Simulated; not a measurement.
# Offsets and T(E) for GaP/AlP, part 2 of 4

Wanted: offsets, T(E) and decay with thickness for GaP/AlP. The lead is GaP zinc blende(001) and the layer set into it AlP zinc blende(001), on a common net of side 3.896 Å (+0.0 % and +0.0 % against typed lattice constants near PBE's). Layer spacings come from each crystal relaxed along the normal on that net, and the joins take bond lengths estimated from both crystals. The first steps treat the bulk crystals alone.

PBE DFT, plane waves, PAW files (the session's first sound run).

So far, gap on the k-mesh (eV): step 3 (band edges, crystal GaP zinc blende(001)) 1.57.

**5. The bulk crystal and its band edges, crystal AlP zinc blende(001)**

The band edges of the next crystal.

Input file input.yaml:

```yaml
crystal:
  lattice:
    - [3.896, 0.0, 0.0]
    - [0.0, 3.896, 0.0]
    - [0.0, 0.0, 5.5044409667]
  atoms:
    - { symbol: Al, position: [0.0, 0.0, 0.0] }
    - { symbol: P, position: [0.5, 0.0, 0.25] }
    - { symbol: Al, position: [0.5, 0.5, 0.5] }
    - { symbol: P, position: [0.0, 0.5, 0.75] }
kpoints:
  mp_grid: { grid: [6, 6, 6] }
  band_path: { path: [VBM, CBM], npoints: 24 }
scf:
  occupations: { method: fixed }
  max_iter: 120
hamiltonian:
  xc: pbe
output:
  eigenvalues: true
checkpoint:
  write: AlP.run
  compress: false
  write_wavefunctions: false
```

Command:

```console
dft run input.yaml --threads 4 --pin off --max-ram 10240MiB --backend cpu --events-out ev --progress --plain --runs-dir out
```

Numbers of over 12 decimals in the logs are rounded to 6 here.

Log:

```text
[...]
Crystal: 4 atoms, lattice volume = 83.551 Å³
Basis set: ecut = 420 eV, 1659 PW (Γ)
Bands: 12, of which v1, the nominal top of the filled ones, is band 8 counted from 1 (7 counted from 0)
Symmetry: 16 space group operations
[...]
k-points: 40 of 216 (time reversal used)
[...]
SCF iter   1: F=—  HF=-2588.883549 eV  |F-HF|=—  |Δ(HF+E_count)|=         —  Δρ=1.34e-3  dr2=2.65e-3  ethr=1.77e-3  ⟨swp⟩=5.6  Hψ=3023  notcnv=0  defer=71
[...]
SCF iter   6: F=-2588.882941 eV  HF=-2588.882941 eV  |F-HF|=1.36e-12  |Δ(HF+E_count)|=   1.24e-9  Δρ=1.63e-7  dr2=2.63e-11  ethr=1.37e-11  ⟨swp⟩=5.8  Hψ=3193  notcnv=0
SCF 1 converged in 6 iterations: F = -2588.882941 eV  dr2 = 2.63e-11
[...]
SCF converged after 6 iterations
Free energy (F): -2588.882941 eV
[...]
Internal energy: -2588.882941 eV  (E = F + TS)
E sigma→0 (E₀):  -2588.882941 eV
Fermi energy:    4.798865 eV
[...]
--- Band table (eV; the first three rows and the last of 40) ---
  k-point 0: bands = [... 4 lower, 2.7462, 4.7946, 4.7946, 4.7989, 6.4245, 7.2670, 7.8800, 9.3211]
  k-point 1: bands = [... 4 lower, 2.8395, 4.2144, 4.5705, 4.5705, 6.5900, 7.4408, 8.4905, 9.0262]
  k-point 2: bands = [... 4 lower, 3.1129, 3.1129, 4.0716, 4.0716, 7.0362, 7.9838, 8.3671, 9.3231]
  k-point 39: bands = [... 4 lower, 1.7256, 1.7256, 2.0730, 2.0730, 9.1181, 9.1181, 10.6116, 10.6116]
```

Run time: 4.7 s. Hardware: 4 threads of Arm Neoverse V1, shared host; peak memory 0.36 GiB; 18 s of CPU time.

This step gave:

```
free energy       : -2588.8829 eV
gap on the k-mesh : 1.626 eV
gap on path       : 1.626 eV, by band count; negative where bands overlap
```

Levels at VBM (eV): -5.21, -2.05, -2.05, 0.00, 0.00, 0.00, 1.63, 2.47, 3.08, 4.52.

The searched edges give 1.63 eV, as on the mesh.

**6. Transmission through the layer, stack GaP 14 / AlP 2, barrier thickness 2.74 Å**

This step: PBE DFT, plane waves, PAW files; ballistic transmission by layer matching, the first crystal as both leads.

System of this step: GaP (14) / AlP (2). The cell holds 16 atoms: 8 P, 7 Ga and 1 Al. Cell: a = 3.896 Å, b = 3.896 Å, c = 22.005 Å, α = 90.0°, β = 90.0°, γ = 90.0°. Regions: 0: GaP, 14 atoms (7 P and 7 Ga); 1: AlP, 2 atoms (1 P and 1 Al). The structure's axis is c.

The layer is set into the first crystal, whose middle serves as both leads. T(E) is solved over a window about the lead's gap, at the wavevectors (0, 0).

Input file input.yaml:

```yaml
crystal:
  lattice:
    - [3.896, 0.0, 0.0]
    - [0.0, 3.896, 0.0]
    - [0.0, 0.0, 22.004557962]
  atoms:
    - { symbol: P, position: [0.5, 0.0, 0.0] }
    - { symbol: Ga, position: [0.5, 0.5, 0.0624947595] }
    - { symbol: P, position: [0.0, 0.5, 0.124989519] }
    - { symbol: Ga, position: [0.0, 0.0, 0.1874842786] }
    - { symbol: P, position: [0.5, 0.0, 0.2499790381] }
    - { symbol: Ga, position: [0.5, 0.5, 0.3124737976] }
    - { symbol: P, position: [0.0, 0.5, 0.3749685571] }
    - { symbol: Ga, position: [0.0, 0.0, 0.4374633167] }
    - { symbol: P, position: [0.5, 0.0, 0.4999580762] }
    - { symbol: Ga, position: [0.5, 0.5, 0.5624528357] }
    - { symbol: P, position: [0.0, 0.5, 0.6249475952] }
    - { symbol: Ga, position: [0.0, 0.0, 0.6874423547] }
    - { symbol: P, position: [0.5, 0.0, 0.7499371143] }
    - { symbol: Ga, position: [0.5, 0.5, 0.8124318738] }
    - { symbol: P, position: [0.0, 0.5, 0.8753410981] }
    - { symbol: Al, position: [0.0, 0.0, 0.9378786072] }
kpoints:
  mp_grid: { grid: [6, 6, 1] }
scf:
  occupations: { method: fixed }
  max_iter: 120
hamiltonian:
  xc: pbe
output:
  eigenvalues: true
  transmission:
    leads: [[6, 8]]
    kpoints: [[0.0, 0.0]]
    e_range: [-1.5, 3.6]
    de: 0.06
  write_potential: true
  write_density: true
  volumetric_format: npy
```

Log:

```text
[...]
Crystal: 16 atoms, lattice volume = 334.003 Å³
Basis set: ecut = 420 eV, 6585 PW (Γ)
Bands: 83, of which v1, the nominal top of the filled ones, is band 67 counted from 1 (66 counted from 0)
Symmetry: 4 space group operations
[...]
k-points: 16 of 36
[...]
SCF iter   1: F=—  HF=-33071.318365 eV  |F-HF|=—  |Δ(HF+E_count)|=         —  Δρ=1.33e-3  dr2=1.07e-2  ethr=1.77e-3  ⟨swp⟩=6.0  Hψ=4674  notcnv=0  defer=200
[...]
SCF iter   8: F=-33071.308791 eV  HF=-33071.308791 eV  |F-HF|=2.02e-8  |Δ(HF+E_count)|=   5.48e-8  Δρ=1.87e-6  dr2=3.22e-8  ethr=7.46e-11  ⟨swp⟩=13.8  Hψ=6591  notcnv=0
SCF 1 converged in 8 iterations: F = -33071.308791 eV  dr2 = 3.22e-8
[...]
transmission: 4 of 34 steps passed
transmission: 12 of 34 steps passed
[...]
transmission: 34 of 34 steps passed
SCF converged after 8 iterations
Free energy (F): -33071.308791 eV
[...]
Internal energy: -33071.308791 eV  (E = F + TS)
E sigma→0 (E₀):  -33071.308791 eV
Fermi energy:    6.470045 eV
[...]
--- Band table (eV; the first three rows and the last of 16) ---
  k-point 0: bands = [... 63 lower, 5.9127, 6.4626, 6.4699, 6.4700, 8.0787, 8.1098, 8.2186, 8.2611, ... 12 higher]
  k-point 1: bands = [... 63 lower, 5.9154, 6.0342, 6.0427, 6.3690, 8.4340, 8.6725, 8.7497, 8.8679, ... 12 higher]
  k-point 2: bands = [... 63 lower, 5.4682, 5.7440, 5.8046, 6.0001, 8.5250, 8.6110, 8.6866, 8.8799, ... 12 higher]
  k-point 15: bands = [... 63 lower, 3.9539, 3.9547, 3.9604, 3.9640, 8.1507, 8.1663, 8.2568, 8.4860, ... 12 higher]
--- Transmission ---
  basis      : 137 plane waves across, 34 finite elements along
  points     : 1, as listed
  energies   : 86 from -1.500000 to 3.600000 eV about the Fermi level, 0.060000 eV apart; the leads are filled to 0.796318 eV, and channels, transmission and decay are at 0.780000 eV
  crystal 0  : P1Ga1, at the sites [6, 8], period 2.7503 Å, over 20.63 Å; its Hamiltonian steps by up to 0.4 meV
    offset         : up to 0.0000 Å between an atom of the period and one for which it stands
    channels       : 0.000000e0 a spin
    conductance    : none, the energies end too early or step too widely for 300 K: set another output.transmission.e_range or a lower de, or, where they end at an eighth of basis.ecutwfc, a higher one
    slowest decay  : 0.1000 /Å at (0.0000, 0.0000)
  junction   : crystal 0 to crystal 0, 10.31 to 29.57 Å
    transmission   : 0.000000e0 a spin
[...]
```

The job ended after 22 s (4 threads; peak memory 0.97 GiB; 86 s of CPU time).

Numbers from this step:

```
free energy                                     : -33071.3088 eV
Fermi energy                                    : 6.470 eV
gap on the k-mesh                               : 1.593 eV
potential step in the lower lead                : 0.4 meV
slowest decay in the lead, at its filling level : 0.1 Å⁻¹
```

One spin. The transmission, mean over the listed wavevectors by energy, zero at the highest filled level on the SCF mesh:

energy (eV), transmission, mean over the listed wavevectors and a bar:
```
    -1.50       2.82 ##############################
    -1.32       2.81 ##############################
    -1.14       2.81 ##############################
    -0.96       2.79 ##############################
    -0.78       2.78 ##############################
    -0.60       2.74 #############################
    -0.42       2.69 #############################
    -0.24       2.57 ###########################
    -0.12       2.38 #########################
     0.00       1.71 ##################
     0.06       0.00 
     0.24       0.00 
     0.42       0.00 
     0.60       0.00 
     0.78       0.00 
     0.96       0.00 
     1.14       0.00 
     1.32       0.00 
     1.50       0.00 
     1.68       0.68 #######
     1.86       1.62 #################
     2.04       2.17 #######################
     2.22       2.30 ########################
     2.34       2.35 #########################
     2.52       2.38 #########################
     2.70       2.34 #########################
     2.88       2.08 ######################
     3.06       0.25 ###
     3.24       0.99 ##########
     3.42       1.00 ###########
     3.60       2.80 ##############################
```

Lower lead, k parallel (0, 0); values up to 1.5 1/Å, a degenerate pair printed once or twice; energies at which all values exceed this have no row. Im kz of the slowest decaying states against energy, zero at the highest filled level on the SCF mesh:

| energy (eV) | decay 1 (Å⁻¹) | decay 2 (Å⁻¹) | decay 3 (Å⁻¹) | decay 4 (Å⁻¹) |
| --- | --- | --- | --- | --- |
| -1.5000 | 0.879 | - | - | - |
| -1.2600 | 0.845 | - | - | - |
| -1.0200 | 0.809 | - | - | - |
| -0.7800 | 0.773 | - | - | - |
| -0.4800 | 0.724 | - | - | - |
| -0.2400 | 0.683 | - | - | - |
| 0.0000 | 0.640 | - | - | - |
| 0.2400 | 0.0641 | 0.135 | 0.135 | 0.593 |
| 0.4800 | 0.0888 | 0.194 | 0.194 | 0.542 |
| 0.7200 | 0.099 | 0.230 | 0.230 | 0.486 |
| 1.0200 | 0.0979 | 0.260 | 0.405 | 1.43 |
| 1.2600 | 0.0854 | 0.275 | 0.326 | 1.42 |
| 1.5000 | 0.0554 | 0.217 | 0.284 | 1.40 |
| 1.7400 | 0.288 | 1.38 | - | - |
| 1.9800 | 0.288 | 0.288 | 1.36 | - |
| 2.2200 | 0.284 | 0.284 | 1.34 | - |
| 2.5200 | 0.272 | 1.32 | - | - |
| 2.7600 | 0.258 | 1.30 | - | - |
| 3.0000 | 0.0422 | 0.239 | 1.28 | 1.48 |
| 3.2400 | 0.0630 | 0.213 | 1.26 | 1.45 |
| 3.4800 | 0.0147 | 0.178 | 1.24 | 1.42 |

Lower lead, k parallel (0, 0). Table of Re kz of states that move upwards by energy, zero at the highest filled level on the SCF mesh:

| energy (eV) | channel 1 (Å⁻¹) | channel 2 (Å⁻¹) | channel 3 (Å⁻¹) |
| --- | --- | --- | --- |
| -1.380 | -0.515 | -0.515 | -0.266 |
| -1.200 | -0.463 | -0.463 | -0.241 |
| -1.020 | -0.412 | -0.412 | -0.216 |
| -0.780 | -0.346 | -0.346 | -0.181 |
| -0.600 | -0.295 | -0.295 | -0.155 |
| -0.420 | -0.242 | -0.242 | -0.126 |
| -0.180 | -0.162 | -0.162 | -0.0837 |
| 0.000 | -0.0728 | -0.0728 | -0.0392 |
| 0.180 | - | - | - |
| 0.420 | - | - | - |
| 0.600 | - | - | - |
| 0.780 | - | - | - |
| 1.020 | - | - | - |
| 1.200 | - | - | - |
| 1.380 | - | - | - |
| 1.620 | - | - | - |
| 1.800 | -0.792 | 0.0712 | - |
| 1.980 | -1.07 | -0.685 | 0.108 |
| 2.220 | -0.968 | -0.583 | 0.150 |
| 2.400 | -0.911 | -0.519 | 0.180 |
| 2.580 | -0.859 | -0.459 | 0.211 |
| 2.820 | -0.797 | -0.377 | 0.261 |
| 3.000 | -0.754 | - | - |
| 3.180 | -0.711 | - | - |
| 3.420 | -0.652 | - | - |
| 3.600 | -0.604 | -0.211 | 0.347 |

At the listed wavevectors the lead's channels close after -0.00 eV and open again at +1.68 eV (grid energies). At +1.88 eV, 0.2 eV over the upper of these grid energies, the mean transmission is 1.7, and at -0.20 eV it is 2.5. In the worse lead the potential repeats within 0.4 meV, which the program lets pass.

**7. Transmission through the layer, stack GaP 14 / AlP 6, barrier thickness 8.25 Å**

System of this step: GaP (14) / AlP (6). The cell holds 20 atoms: 10 P, 7 Ga and 3 Al. Cell: a = 3.896 Å, b = 3.896 Å, c = 27.509 Å, α = 90.0°, β = 90.0°, γ = 90.0°. Regions: 0: GaP, 14 atoms (7 P and 7 Ga); 1: AlP, 6 atoms (3 P and 3 Al). The structure's axis is c.

A thicker layer on the same net, with the same lead.

Input file input.yaml:

```yaml
crystal:
  lattice:
    - [3.896, 0.0, 0.0]
    - [0.0, 3.896, 0.0]
    - [0.0, 0.0, 27.5089989287]
  atoms:
    - { symbol: P, position: [0.5, 0.0, 0.0] }
    - { symbol: Ga, position: [0.5, 0.5, 0.0499898074] }
    - { symbol: P, position: [0.0, 0.5, 0.0999796148] }
    - { symbol: Ga, position: [0.0, 0.0, 0.1499694222] }
    - { symbol: P, position: [0.5, 0.0, 0.1999592296] }
    - { symbol: Ga, position: [0.5, 0.5, 0.249949037] }
    - { symbol: P, position: [0.0, 0.5, 0.2999388444] }
    - { symbol: Ga, position: [0.0, 0.0, 0.3499286518] }
    - { symbol: P, position: [0.5, 0.0, 0.3999184592] }
    - { symbol: Ga, position: [0.5, 0.5, 0.4499082666] }
    - { symbol: P, position: [0.0, 0.5, 0.499898074] }
    - { symbol: Ga, position: [0.0, 0.0, 0.5498878814] }
    - { symbol: P, position: [0.5, 0.0, 0.5998776888] }
    - { symbol: Ga, position: [0.5, 0.5, 0.6498674962] }
    - { symbol: P, position: [0.0, 0.5, 0.7001888357] }
    - { symbol: Al, position: [0.0, 0.0, 0.7502128386] }
    - { symbol: P, position: [0.5, 0.0, 0.8002368414] }
    - { symbol: Al, position: [0.5, 0.5, 0.8502608443] }
    - { symbol: P, position: [0.0, 0.5, 0.9002848472] }
    - { symbol: Al, position: [0.0, 0.0, 0.9503088501] }
kpoints:
  mp_grid: { grid: [6, 6, 1] }
scf:
  occupations: { method: fixed }
  max_iter: 120
hamiltonian:
  xc: pbe
output:
  eigenvalues: true
  transmission:
    leads: [[6, 8]]
    kpoints: [[0.0, 0.0]]
    e_range: [-1.5, 3.6]
    de: 0.06
  write_potential: true
  write_density: true
  volumetric_format: npy
  elf: true
```

Log:

```text
[...]
Crystal: 20 atoms, lattice volume = 417.554 Å³
Basis set: ecut = 420 eV, 8235 PW (Γ)
Bands: 95, of which v1, the nominal top of the filled ones, is band 75 counted from 1 (74 counted from 0)
Symmetry: 4 space group operations
[...]
k-points: 16 of 36
[...]
SCF iter   1: F=—  HF=-35660.197799 eV  |F-HF|=—  |Δ(HF+E_count)|=         —  Δρ=1.34e-3  dr2=1.35e-2  ethr=1.77e-3  ⟨swp⟩=6.1  Hψ=5490  notcnv=0  defer=269
[...]
SCF iter   8: F=-35660.193185 eV  HF=-35660.193185 eV  |F-HF|=1.36e-8  |Δ(HF+E_count)|=   9.86e-8  Δρ=1.41e-6  dr2=2.22e-8  ethr=6.67e-11  ⟨swp⟩=14.1  Hψ=8269  notcnv=0
SCF 1 converged in 8 iterations: F = -35660.193185 eV  dr2 = 2.22e-8
[...]
transmission: 12 of 43 steps passed
transmission: 20 of 43 steps passed
[...]
transmission: 43 of 43 steps passed
SCF converged after 8 iterations
Free energy (F): -35660.193185 eV
[...]
Internal energy: -35660.193185 eV  (E = F + TS)
E sigma→0 (E₀):  -35660.193185 eV
Fermi energy:    6.178877 eV
[...]
--- Band table (eV; the first three rows and the last of 16) ---
  k-point 0: bands = [... 71 lower, 5.8090, 6.1506, 6.1787, 6.1789, 7.6176, 7.9303, 7.9536, 7.9879, ... 16 higher]
  k-point 1: bands = [... 71 lower, 5.7855, 5.8322, 5.8395, 6.0858, 8.0765, 8.3393, 8.3861, 8.6006, ... 16 higher]
  k-point 2: bands = [... 71 lower, 5.2931, 5.4923, 5.6040, 5.7370, 8.1840, 8.2717, 8.5664, 8.6972, ... 16 higher]
  k-point 15: bands = [... 71 lower, 3.7142, 3.7156, 3.7199, 3.7225, 7.7432, 7.7559, 8.0664, 8.2413, ... 16 higher]
--- Transmission ---
  basis      : 137 plane waves across, 43 finite elements along
  points     : 1, as listed
[...]
channels       : 0.000000e0 a spin
[...]
slowest decay  : 0.0980 /Å at (0.0000, 0.0000)
  junction   : crystal 0 to crystal 0, 10.31 to 35.07 Å
    transmission   : 0.000000e0 a spin
[...]
```

It took 33 s on 4 threads; peak memory 1.3 GiB; 2.1 min of CPU time.

Numbers from this step:

```yaml
free_energy: -35660.1932 eV
fermi_energy: 6.179 eV
gap_on_the_k_mesh: 1.439 eV
potential_step_in_the_lower_lead: 0.6 meV
```

One spin. The transmission, mean over the listed wavevectors by energy, zero at the highest filled level on the SCF mesh:

energy (eV), transmission, mean over the listed wavevectors and a bar:
```
    -1.50       2.84 ##############################
    -1.32       2.84 ##############################
    -1.14       2.82 ##############################
    -0.96       2.72 #############################
    -0.78       2.47 ##########################
    -0.60       2.06 ######################
    -0.42       1.58 #################
    -0.24       1.10 ############
    -0.12       0.79 ########
     0.00       0.45 #####
     0.06       0.22 ##
     0.24       0.00 
     0.42       0.00 
     0.60       0.00 
     0.78       0.00 
     0.96       0.00 
     1.14       0.00 
     1.32       0.00 
     1.50       0.00 
     1.68       0.03 
     1.80       1.32 ##############
     1.86       1.00 ###########
     2.04       1.70 ##################
     2.22       1.89 ####################
     2.34       1.99 #####################
     2.52       2.05 ######################
     2.70       1.95 #####################
     2.88       1.57 #################
     3.06       0.15 ##
     3.24       0.58 ######
     3.42       1.00 ###########
     3.60       2.49 ##########################
```

Valence density in the ca plane at fractional y = 0.000, with atoms of P and Ga and Al within 0.2 Å of it. It is the smooth field of the valence electrons, not physical close to the nuclei.

Ten steps, logarithmic in the rise over the least value, from '0' (0 e/Å³) to '9' (37 e/Å³), each cell a mean:
```
00000000268621000000000000000000000000000000
00000000123211100000000000111100000000000111
10000000001112110000000000112111000000000112
21000000000122121000000000122121000000000122
11100000000121011100000000121012100000000121
11100000000121111100000000121111100000000121
11000000001122211000000000122211000000000122
10000000011111110000000000111110000000000111
00000000145421000000000000011000000000000011
00000001279721000000000000000000000000000000
```
Columns run along c (16.0 Å, from fractional 0.42 to 1.00 of the cell), rows up along a (3.9 Å). Atoms in or near the plane, at fractional coordinates: Ga at (0.55, 0.00), P at (0.60, 0.50), Al at (0.75, 0.00), P at (0.80, 0.50), Al at (0.95, 0.00).

ELF in the ca plane at fractional y = 0.000, with atoms of P and Ga and Al within 0.2 Å of it. It is the smooth field of the valence electrons, not physical close to the nuclei.

Ten even steps from '0' (0.01) to '9' (0.94), each cell a mean:
```
10000012200023310000013200145420000013200146
52100012221247652100012213799753100012213799
76310001123689876310001137999876410001137999
57620000025896357620000037996357630000037997
27731000025870027730000026861028741000026860
37630000025882037630000026883038741000036883
77410000124799777410000137999777520000137999
64200001222368864200001225999864200001226999
31000012210135531000012200488631000012200488
00000022201022200000023202024210000023101024
```
Columns run along c (16.0 Å, from fractional 0.42 to 1.00 of the cell), rows up along a (3.9 Å). Atoms in or near the plane, at fractional coordinates: Ga at (0.55, 0.00), P at (0.60, 0.50), Al at (0.75, 0.00), P at (0.80, 0.50), Al at (0.95, 0.00).

Electrostatic potential energy in the ca plane at fractional y = 0.000, with atoms of P and Ga and Al within 0.2 Å of it. With pseudopotentials it is smooth inside the atoms' cores, unlike the true potential.

Values in eV, 6 rows by 16 columns, each cell a mean:
```
  9  10   9  -6 -15   5  10  10   5 -15  -6   9  10   9  -5 -15
 -4   9  10   5   0  -8   5  10   9   1  -3  -5   9  10   6   0
-37   7  10   9   1 -47 -11  10  10   8 -25 -39   7  10  10   2
-30   8  10   9   2 -39  -6  10  10   8 -18 -31   7  10   9   3
  3  10  10   2  -5   1   7  10   8  -4  -1   3  10  10   3  -5
  9  10   9  -8 -16   4  10  10   4 -16  -8   9  10   9  -7 -16
```
Columns run along c (16.0 Å, from fractional 0.00 to 0.58 of the cell; values clipped at the 3rd and 97th percentile), rows up along a (3.9 Å). Atoms in or near the plane, at fractional coordinates: P at (0.00, 0.50), Ga at (0.15, 0.00), P at (0.20, 0.50), Ga at (0.35, 0.00), P at (0.40, 0.50), Ga at (0.55, 0.00).

At the listed wavevectors the lead's channels close after +0.06 eV and open again at +1.68 eV (grid energies). At +1.88 eV, 0.2 eV over the upper of these grid energies, the mean transmission is 0.97, and at -0.14 eV it is 0.84. In the worse lead the potential repeats within 0.6 meV, which the program lets pass.

(Continued in part 3 of 4.)

[Logs are printed without paths, hosts, clocks, repeated set-up lines and the standing remarks that a program may print on its own settings, such as how far it seeks lower states.]

[Hosts, paths, dates, database ids (printed as entryN), source tags and the programs' standing remarks are cut or masked in the printed files.]
